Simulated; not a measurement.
# Slab bands of 1T-PdTe2, 2 layers

Aim: the slab bands of 1T-PdTe2, 2 layers, with their weight on the outer layers.

Main program and level: unnamed code; plane-wave DFT, PBE-D3(BJ), built-in PAW, in the first sound run; inputs show where later runs differ.

### Step 1. The structure

The cell holds 6 atoms: 4 Te and 2 Pd. Cell: a = 4.030 Å, b = 4.030 Å, c = 47.782 Å, α = 90.0°, β = 90.0°, γ = 120.0°. Vacuum lies along c.

As a file:

```cif
data_structure
_symmetry_space_group_name_H-M 'P 1'
_symmetry_Int_Tables_number 1
_cell_length_a 4.0300
_cell_length_b 4.0300
_cell_length_c 47.7820
_cell_angle_alpha 90.000
_cell_angle_beta 90.000
_cell_angle_gamma 120.000
_cell_volume 672.06
loop_
_atom_site_label
_atom_site_type_symbol
_atom_site_fract_x
_atom_site_fract_y
_atom_site_fract_z
_atom_site_occupancy
Te1 Te 0.66667 0.33333 0.41229 1
Pd2 Pd 0.00000 0.00000 0.43888 1
Te3 Te 0.33333 0.66667 0.46547 1
Te4 Te 0.66667 0.33333 0.53453 1
Pd5 Pd 0.00000 0.00000 0.56112 1
Te6 Te 0.33333 0.66667 0.58771 1
```

### Step 2. Relaxing the slab

The starting cell is a guess, so the in-plane lattice and the atoms are relaxed first, with the slab cut off from its images along the normal.

input.yaml

```yaml
crystal:
  lattice:
    - [4.03, 0.0, 0.0]
    - [-2.015, 3.4900823773, 0.0]
    - [0.0, 0.0, 47.7819959333]
  atoms:
    - { symbol: Te, position: [0.6666666667, 0.3333333333, 0.4122891816] }
    - { symbol: Pd, position: [0.0, 0.0, 0.4388786733] }
    - { symbol: Te, position: [0.3333333333, 0.6666666667, 0.465468165] }
    - { symbol: Te, position: [0.6666666667, 0.3333333333, 0.534531835] }
    - { symbol: Pd, position: [0.0, 0.0, 0.5611213267] }
    - { symbol: Te, position: [0.3333333333, 0.6666666667, 0.5877108184] }
  periodic: [true, true, false]
kpoints:
  mp_grid: { grid: [12, 12, 1] }
hamiltonian:
  xc: pbe
  dispersion: d3bj
scf:
  occupations: { method: fermi_dirac, width: 0.1 }
  convergence: { dr2_threshold: 1.0e-09 }
relax:
  f_tol: 0.01
  max_steps: 60
  cell: {}
output:
  write_potential: true
  write_density: true
  volumetric_format: npy
```

Started as:

```bash
dft run input.yaml --threads 4 --pin off --max-ram 6144MiB --backend cpu --events-out ev --progress --plain --runs-dir out
```

Numbers of over 12 decimals in the logs are rounded to 6 here.

The log of the run:

```text
Warning: relax.cell: scf.convergence.dr2_threshold = 1e-9 eV is looser than the 1.77568497074e-10 eV advised for a relaxation that steers and ends on the stress (1e-10 eV for each atom of the cell: 6, times the square of relax.cell.stress_2d_tol = 0.05 N/m over 18.4 Å (the atoms' height at the walk's start and 5 Å past either face), 2.720e-2 GPa, over a crystal's default 0.05). What an SCF threshold leaves in a stress goes as its square root, and in the free energy as the threshold itself, and one threshold admits the most on a small cell: [figures from the program's tests cut] Set scf.convergence.dr2_threshold to 1.77568497074e-10 eV or tighter. [rest of the remark cut]
Engine: dft, aarch64-unknown-linux-gnu
Pseudopotentials: kind: paw
Pseudopotential: Te, paw, valence charge 16, recommended cutoff 420 eV (normal), Te.paw
Pseudopotential: Pd, paw, valence charge 18, recommended cutoff 420 eV (normal), Pd.paw
Functional definition: PBE
  parameter kappa = 0.804
  parameter beta = 0.066725
  exchange = pbe_x(kappa = kappa, mu = beta*pi^2/3)
  correlation = pbe_c(beta = beta)
Crystal: 6 atoms, lattice volume = 672.055 Å³
Basis set: ecut = 420 eV, 13215 PW (Γ), exchange–correlation on 54×54×640 points (8 copies of the dense FFT grid, shifted against one another)
Bands: 60, of which v1, the nominal top of the filled ones, is band 50 counted from 1 (49 counted from 0)
Symmetry: 12 space group operations
Space group: P-3m1 (ITA 164), of the structure as read, at distance tolerance 8.8e-5 Å
k-points: 19 of 144
Non-local potential: Te, projectors of the file, l = 0: 2, l = 1: 2, l = 2: 2, l = 3: 2
Non-local potential: Pd, projectors of the file, l = 0: 2, l = 1: 2, l = 2: 2, l = 3: 1
PAW form: soft (Blöchl's): semilocal exchange-correlation on the pseudo side does not see the compensation charge
PAW one-centre angular grid: Te, 590 points (default); XC on 64 Gauss nodes
PAW one-centre angular grid: Pd, 590 points (default); XC on 64 Gauss nodes
Initial density: superposition of atomic densities (neutral atoms: chi_scale 0, normalization atom), corrected by the library's trained network
Initial wavefunctions: pseudopotential atomic-orbital guess
Functional: x = pbe(κ = 0.804, μ = 0.219515), c = pbe(β = 0.066725)
SCF iter   1: F=—  HF=-41869.278033 eV  |F-HF|=—  |Δ(HF+E_count)|=         —  Δρ=1.17e-3  dr2=1.30e-2  ethr=1.77e-3  ⟨swp⟩=18.0  Hψ=7834  notcnv=0  defer=21
preconditioner: auto → LDOS  [metal: Δε(μ)=0.026 eV  Ē_g=8.466 eV  σ=0.100 eV  W_gap=0.06  n_scr=108 (ndim 8)  ℏωp=9.5 eV  f_vac=0.744  D(μ)=2.41/eV (n_scr^D=12)  β→1.0]
SCF iter   2: F=—  HF=-41869.273609 eV  |F-HF|=—  |Δ(HF+E_count)|=   4.42e-3  Δρ=9.70e-4  dr2=9.31e-3  ethr=1.30e-5  ⟨swp⟩=3.8  Hψ=3059  notcnv=0  defer=34
SCF iter   3: F=—  HF=-41869.272752 eV  |F-HF|=—  |Δ(HF+E_count)|=   8.58e-4  Δρ=1.08e-4  dr2=7.12e-5  ethr=9.31e-6  ⟨swp⟩=3.6  Hψ=2508  notcnv=0  defer=34
SCF iter   4: F=—  HF=-41869.272836 eV  |F-HF|=—  |Δ(HF+E_count)|=   8.46e-5  Δρ=2.89e-5  dr2=5.72e-6  ethr=7.12e-8  ⟨swp⟩=3.3  Hψ=2522  notcnv=0  defer=34
SCF iter   5: F=—  HF=-41869.272924 eV  |F-HF|=—  |Δ(HF+E_count)|=   8.74e-5  Δρ=1.00e-5  dr2=1.03e-6  ethr=5.72e-9  ⟨swp⟩=3.4  Hψ=2684  notcnv=0  defer=31
SCF iter   6: F=—  HF=-41869.272924 eV  |F-HF|=—  |Δ(HF+E_count)|=   1.58e-7  Δρ=2.60e-6  dr2=7.21e-8  ethr=1.03e-9  ⟨swp⟩=2.7  Hψ=2203  notcnv=0  defer=31
SCF iter   7: F=—  HF=-41869.272924 eV  |F-HF|=—  |Δ(HF+E_count)|=   3.24e-7  Δρ=8.15e-7  dr2=6.50e-9  ethr=7.21e-11  ⟨swp⟩=3.2  Hψ=2101  notcnv=0  defer=31
SCF iter   8: F=-41869.272924 eV  HF=-41869.272924 eV  |F-HF|=1.70e-9  |Δ(HF+E_count)|=   3.56e-8  Δρ=2.71e-7  dr2=7.36e-10  ethr=1.00e-12  ⟨swp⟩=12.7  Hψ=8803  notcnv=0
SCF 1 converged in 8 iterations: F = -41869.272924 eV  dr2 = 7.36e-10
  greatest PAW one-centre occupation: 0.999 electrons in one spin orbital (limit 2), on the Pd atom at site 4 (counted from 0), in its partial waves of l = 0
relax step   1: F+E_penalty+E_count = -41869.27292430 eV  Δ(F+E_penalty+E_count) = +0.000e0 eV  max|allowed force component| = 1.142e0 eV/Å  Δτ_max = 0.0000 Å  P = +3.187 N/m  Ω = 672.055 Å³  fix = [c, alpha, beta]  reactions: c +0.000 N/m  (8 SCF iters, accepted)
Crystal: 6 atoms, lattice volume = 673.065 Å³
Initial density: handed on by an earlier stage of this run
Initial wavefunctions: those handed on with the density
iter 1 solved again at ethr=9.45e-5 eV; its pass at ethr=3.10e-3 eV (dr2=9.45e-2 eV) is discarded
SCF iter   1: F=—  HF=-41869.528482 eV  |F-HF|=—  |Δ(HF+E_count)|=         —  Δρ=4.72e-3  dr2=9.59e-2  ethr=9.45e-5  ⟨swp⟩=3.5  Hψ=6601  notcnv=0
preconditioner: auto → LDOS  [metal: Δε(μ)=0.057 eV  Ē_g=8.126 eV  σ=0.100 eV  W_gap=0.14  n_scr=108 (ndim 8)  ℏωp=9.5 eV  f_vac=0.738  D(μ)=3.10/eV (n_scr^D=12)  β→1.0]
SCF iter   2: F=—  HF=-41869.532073 eV  |F-HF|=—  |Δ(HF+E_count)|=   3.59e-3  Δρ=2.29e-3  dr2=7.43e-2  ethr=9.45e-5  ⟨swp⟩=3.2  Hψ=2816  notcnv=0
SCF iter   3: F=—  HF=-41869.518243 eV  |F-HF|=—  |Δ(HF+E_count)|=   1.38e-2  Δρ=5.16e-4  dr2=3.20e-3  ethr=7.43e-5  ⟨swp⟩=3.8  Hψ=2647  notcnv=0  defer=2
SCF iter   4: F=—  HF=-41869.517822 eV  |F-HF|=—  |Δ(HF+E_count)|=   4.21e-4  Δρ=1.14e-4  dr2=7.59e-5  ethr=3.20e-6  ⟨swp⟩=3.9  Hψ=2782  notcnv=0  defer=5
SCF iter   5: F=—  HF=-41869.517900 eV  |F-HF|=—  |Δ(HF+E_count)|=   7.78e-5  Δρ=2.94e-5  dr2=7.30e-6  ethr=7.59e-8  ⟨swp⟩=3.1  Hψ=2434  notcnv=0  defer=5
SCF iter   6: F=—  HF=-41869.517991 eV  |F-HF|=—  |Δ(HF+E_count)|=   9.07e-5  Δρ=1.17e-5  dr2=1.20e-6  ethr=7.30e-9  ⟨swp⟩=3.0  Hψ=2354  notcnv=0  defer=5
SCF iter   7: F=—  HF=-41869.517992 eV  |F-HF|=—  |Δ(HF+E_count)|=   1.62e-6  Δρ=3.56e-6  dr2=1.15e-7  ethr=1.20e-9  ⟨swp⟩=3.0  Hψ=2354  notcnv=0  defer=5
SCF iter   8: F=—  HF=-41869.517992 eV  |F-HF|=—  |Δ(HF+E_count)|=   1.69e-7  Δρ=9.13e-7  dr2=6.64e-9  ethr=1.15e-10  ⟨swp⟩=3.9  Hψ=2722  notcnv=0  defer=5
SCF iter   9: F=-41869.517992 eV  HF=-41869.517992 eV  |F-HF|=3.39e-8  |Δ(HF+E_count)|=   2.13e-7  Δρ=2.77e-7  dr2=4.63e-10  ethr=1.00e-12  ⟨swp⟩=11.8  Hψ=8207  notcnv=0
SCF 2 converged in 9 iterations: F = -41869.517992 eV  dr2 = 4.63e-10
relax step   2: F+E_penalty+E_count = -41869.51799230 eV  Δ(F+E_penalty+E_count) = -2.451e-1 eV  max|allowed force component| = 4.678e-1 eV/Å  Δτ_max = 0.1948 Å  P = -4.357 N/m  Ω = 673.065 Å³  energy of the carried Pulay correction = -5.544e-5 eV  fix = [c, alpha, beta]  reactions: c -0.000 N/m  (9 SCF iters, accepted)
Crystal: 6 atoms, lattice volume = 657.973 Å³
[...]
relax step   5: F+E_penalty+E_count = -41869.76337375 eV  Δ(F+E_penalty+E_count) = -3.441e-2 eV  max|allowed force component| = 6.807e-2 eV/Å  Δτ_max = 0.0947 Å  P = +0.102 N/m  Ω = 656.736 Å³  energy of the carried Pulay correction = +8.515e-4 eV  fix = [c, alpha, beta]  reactions: c +0.000 N/m  (9 SCF iters, accepted)
[...]
relax step   6: F+E_penalty+E_count = -41869.76962324 eV  Δ(F+E_penalty+E_count) = -6.249e-3 eV  max|allowed force component| = 2.271e-2 eV/Å  Δτ_max = 0.0502 Å  P = +0.188 N/m  Ω = 658.337 Å³  energy of the carried Pulay correction = +7.616e-4 eV  fix = [c, alpha, beta]  reactions: c +0.000 N/m  (9 SCF iters, accepted)
[...]
relax step   7: F+E_penalty+E_count = -41869.77008972 eV  Δ(F+E_penalty+E_count) = -4.665e-4 eV  max|allowed force component| = 1.307e-2 eV/Å  Δτ_max = 0.0100 Å  P = +0.092 N/m  Ω = 660.316 Å³  energy of the carried Pulay correction = +6.507e-4 eV  fix = [c, alpha, beta]  reactions: c +0.000 N/m  (7 SCF iters, accepted)
[...]
relax step   8: F+E_penalty+E_count = -41869.77016788 eV  Δ(F+E_penalty+E_count) = -7.816e-5 eV  max|allowed force component| = 1.130e-3 eV/Å  Δτ_max = 0.0066 Å  P = +0.030 N/m  Ω = 661.560 Å³  energy of the carried Pulay correction = +5.812e-4 eV  fix = [c, alpha, beta]  reactions: c +0.000 N/m  (6 SCF iters, accepted)
Initial wavefunctions: pseudopotential atomic-orbital guess (no wavefunctions were taken with the density)
iter 1 solved again at ethr=2.43e-6 eV; its pass at ethr=3.10e-3 eV (dr2=2.43e-3 eV) is discarded
SCF iter   1: F=—  HF=-41869.769488 eV  |F-HF|=—  |Δ(HF+E_count)|=         —  Δρ=1.25e-5  dr2=2.20e-7  ethr=2.43e-6  ⟨swp⟩=5.1  Hψ=11117  notcnv=0
eigensolver tolerance schedule: the retry pair's looser diagonalisation over-reported the residual by 11018.57 of it (diagonalisation noise at an unbounded share of the residual, at the tolerance the schedule requests for it); recorded, not acted on — ethr = c·dr2/N_el stays at c = 1.0e-1
preconditioner: auto → LDOS  [metal: Δε(μ)=0.019 eV  Ē_g=8.415 eV  σ=0.100 eV  W_gap=0.05  n_scr=108 (ndim 8)  ℏωp=9.6 eV  f_vac=0.753  D(μ)=3.13/eV (n_scr^D=14)  β→1.0]
SCF iter   2: F=—  HF=-41869.769568 eV  |F-HF|=—  |Δ(HF+E_count)|=   8.05e-5  Δρ=7.05e-6  dr2=2.10e-7  ethr=2.20e-10  ⟨swp⟩=5.7  Hψ=4062  notcnv=0
SCF iter   3: F=—  HF=-41869.769568 eV  |F-HF|=—  |Δ(HF+E_count)|=   1.47e-8  Δρ=2.23e-6  dr2=3.52e-8  ethr=2.10e-10  ⟨swp⟩=2.4  Hψ=2167  notcnv=0
SCF iter   4: F=—  HF=-41869.769568 eV  |F-HF|=—  |Δ(HF+E_count)|=   6.60e-8  Δρ=5.22e-7  dr2=2.29e-9  ethr=3.52e-11  ⟨swp⟩=3.0  Hψ=1851  notcnv=0
iter 5 met the thresholds in force, and the SCF goes on: an eigenvalue changes by 3.19 meV, over its tolerance of 1.05 meV (output.eigenvalues, Limitations)
SCF iter   5: F=-41869.769568 eV  HF=-41869.769568 eV  |F-HF|=2.02e-9  |Δ(HF+E_count)|=  4.15e-10  Δρ=3.09e-7  dr2=5.81e-10  ethr=1.00e-12  ⟨swp⟩=22.1  Hψ=9914  notcnv=0
iter 6 met the thresholds in force, and the SCF goes on: an eigenvalue changes by 2.47 meV, over its tolerance of 1.02 meV (output.eigenvalues, Limitations)
SCF iter   6: F=-41869.769568 eV  HF=-41869.769568 eV  |F-HF|=1.33e-9  |Δ(HF+E_count)|=  8.37e-10  Δρ=6.26e-8  dr2=2.45e-11  ethr=1.00e-12  ⟨swp⟩=8.6  Hψ=7598  notcnv=0
Mixer restart at iter 6: flushing history
SCF iter   7: F=-41869.769568 eV  HF=-41869.769568 eV  |F-HF|=7.42e-10  |Δ(HF+E_count)|=   1.90e-9  Δρ=2.40e-7  dr2=5.94e-10  ethr=1.00e-12  ⟨swp⟩=9.7  Hψ=7132  notcnv=0
SCF 9 converged in 7 iterations: F = -41869.769568 eV  dr2 = 5.94e-10
relax step   9: F+E_penalty+E_count = -41869.76956843 eV  Δ(F+E_penalty+E_count) = +5.995e-4 eV  max|allowed force component| = 1.125e-3 eV/Å  Δτ_max = 0.0000 Å  P = +0.033 N/m  Ω = 661.560 Å³  fix = [c, alpha, beta]  reactions: c +0.000 N/m  stress off target by 3.25e-2 N/m on what of the cell is left free  SCF on the basis re-selected at this cell (its energy is not comparable with the rows above)  (7 SCF iters)
basis re-selected at this cell: Δ(F+E_penalty+E_count) = +5.995e-4 eV, ΔP = +0.003 N/m vs the last step (what re-selecting the basis moved, of the pressure what is left beyond the Pulay correction that the steps carried, after the strain that the cell walked since its last selection, with what the two solves' SCF thresholds leave and, on support functions, any second-order correction that the steps lacked; it is no m [...]
WARN: The output density's exchange-correlation potential varies sharply where the density is thin. Do not read a vacuum level from v_tot or v_xc, or from such a field of the output density. On a cell that repeats whose density bears no net charge and no dipole along the vacuum's axis use v_es (v_loc + v_h of the components); under efield.dipole_correction with no amplitude use v_es + v_field, which holds any externa [...]
SCF converged after 7 iterations
an eigenvalue changed by more than its tolerance at an iteration that met the thresholds in force, so the SCF went on 2 times, its first undamped step at iteration 6: the last check found none over its tolerance
Free energy (F): -41869.769568 eV
Harris-Foulkes:  -41869.769568 eV  (|F-HF|=7.42e-10)
Internal energy: -41869.667204 eV  (E = F + TS)
E sigma→0 (E₀):  -41869.718386 eV
Entropy (-TS):   -0.102365 eV (-17.061 meV/atom)
Fermi energy:    -4.661517 eV
--- Per-component energies (eV) ---
  E_band       = -3116.973952
  E_kinetic    = 1750.788130
  E_local      = -576313.416395  (includes V_loc(G=0)·N_el)
  E_nonlocal   = -808.501220
  E_hartree    = 287637.108965
  E_xc         = -835.593576
  E_vxc        = -841.328675  (∫ρ·V_xc dr)
  E_paw        = -26149.819227  (= ΣΔE_a)
  E_vpaw       = -2178.728726  (= ΣTr[D̂ρ^β])
  E_aug_tail   = -0.000344  (compensation charges beyond the density's cutoff)
  E_ewald      = 272852.347912
  E_disp       = -2.581450  (pairwise vdW)
  E_smearing   = -0.102365  (= −TS)
  E_closure    = -0.000000  (closes the sum)
  Σ components = -41869.769568   (vs F -41869.769568, Δ=0.00e0)
--- Forces (eV/Å), atoms counted from 1 ---
  atom   1  Te    -0.00000000    -0.00000000     0.00028141
  atom   2  Pd    -0.00000000    -0.00000000    -0.00047411
  atom   3  Te    -0.00000000    -0.00000000     0.00112458
  atom   4  Te     0.00000000     0.00000000    -0.00112458
  atom   5  Pd     0.00000000     0.00000000     0.00047411
  atom   6  Te    -0.00000000     0.00000000    -0.00028141
  max |Σ_I F_I| component: 2.89e-19 eV/Å
--- 2D stress c σ (N/m, compression-positive) ---
        0.032541       0.000000       0.000000
       -0.000000       0.032541       0.000000
        0.000000       0.000000       0.000000
  P = ½ c Tr σ = 0.0325 N/m
--- Band table (eV; the first three rows and the last of 19) ---
  k-point 0: bands = [... 46 lower, -5.2069, -4.6203, -4.6203, -3.8078, -3.3765, -3.3765, -2.8079, -2.8079, ... 6 higher]
  k-point 1: bands = [... 46 lower, -5.3192, -4.9642, -4.6876, -3.9671, -3.4702, -3.3844, -3.2139, -2.8290, ... 6 higher]
  k-point 2: bands = [... 46 lower, -5.6279, -5.2274, -4.9341, -4.8780, -4.0114, -3.6404, -3.0744, -2.8539, ... 6 higher]
  k-point 18: bands = [... 46 lower, -7.0639, -6.6712, -6.4126, -6.4126, -4.6551, -4.6551, -3.0470, -3.0470, ... 6 higher]
  the weakly bound empty levels are not read free of the cell's end (no_gap_told)
--- Relaxed structure (8 steps of the walk, 7 accepted, 1 SCFs on fresh bases) ---
  F+E_penalty+E_count = -41869.76956843 eV   max|allowed force component| = 1.125e-3 eV/Å   (the final SCF, on the basis selected at the relaxed cell)
  cell:  # Å, volume = 661.5604 Å³
    - [3.998410, 0, 0]
    - [-1.999205, 3.462724, 0]
    - [0, 0, 47.7819959333]
  atoms:
    - { symbol: Te, position: [0.666667, 0.333333, 0.416861] }
    - { symbol: Pd, position: [6.652364742201148e-18, 0, 0.446459] }
    - { symbol: Te, position: [0.333333, 0.666667, 0.475237] }
    - { symbol: Te, position: [0.666667, 0.333333, 0.524763] }
    - { symbol: Pd, position: [-6.652364742201149e-18, 0, 0.553541] }
    - { symbol: Te, position: [0.333333, 0.666667, 0.583139] }
```

Wall time 3.1 min (4 threads of Arm Neoverse N1, shared host); peak memory 1.6 GiB; 12 min of CPU time.

The steps of the relaxation:

| step | energy less that of the first step (eV) | largest force component (eV/Å) | volume (Å³) |
| --- | --- | --- | --- |
| 1 | 0.0000 | 1.1420 | 672.06 |
| 2 | -0.2451 | 0.4678 | 673.06 |
| 3 | -0.4560 | 0.1803 | 657.97 |
| 4 | -0.4501 | 0.4953 | 652.84 |
| 5 | -0.4905 | 0.0681 | 656.74 |
| 6 | -0.4967 | 0.0227 | 658.34 |
| 7 | -0.4972 | 0.0131 | 660.32 |
| 8 | -0.4972 | 0.0011 | 661.56 |
| 9* | -0.4966 | 0.0011 | 661.56 |

Relaxation steps marked * repeat the geometry before them on a plane-wave basis chosen anew for their cell, so energy and pressure can jump there. Relaxation step 4 was tried and not accepted.

The run keeps the 12 symmetry operations that it works with, so distortions that break them were not tested.

| cell as run | before | after | change |
| --- | --- | --- | --- |
| a (Å) | 4.030 | 3.998 | -0.8 % |
| b (Å) | 4.030 | 3.998 | -0.8 % |

The atoms that moved most (Å, along periodic axes as changes of fractional coordinates times the final cell, across vacuum about the mean position):

| atom | dx | dy | dz | length |
| --- | --- | --- | --- | --- |
| Te4 | 0.000 | 0.000 | -0.467 | 0.467 |
| Te3 | 0.000 | 0.000 | 0.467 | 0.467 |
| Pd2 | 0.000 | 0.000 | 0.362 | 0.362 |
| Pd5 | 0.000 | 0.000 | -0.362 | 0.362 |
| Te6 | 0.000 | 0.000 | -0.218 | 0.218 |
| Te1 | 0.000 | 0.000 | 0.218 | 0.218 |

The relaxed structure:

```xyz
6
Lattice="3.9984 0.0000 0.0000 -1.9992 3.4627 0.0000 0.0000 0.0000 47.7820" Properties=species:S:1:pos:R:3
Te    1.9992    1.1542   19.9184
Pd    0.0000    0.0000   21.3327
Te    0.0000    2.3085   22.7078
Te    1.9992    1.1542   25.0742
Pd    0.0000    0.0000   26.4493
Te    0.0000    2.3085   27.8636
```

Numbers from this step:

```yaml
energy_at_zero_smearing: -41869.7184 eV
```

The lattice constant a goes from 4.030 to 3.998 Å.

(Part 1 of 3 ends here.)

[Logs are printed without paths, hosts, clocks, repeated set-up lines and the standing remarks that a program may print on its own settings, such as how far it seeks lower states.]

[Hosts, paths, dates, database ids (printed as entryN), source tags and the programs' standing remarks are cut or masked in the printed files.]

[Maps of the electrostatic potential energy from the program leave out the sawtooth potential of an applied field or a dipole correction, so their vacuum need not be flat; planar profiles and work functions include it.]
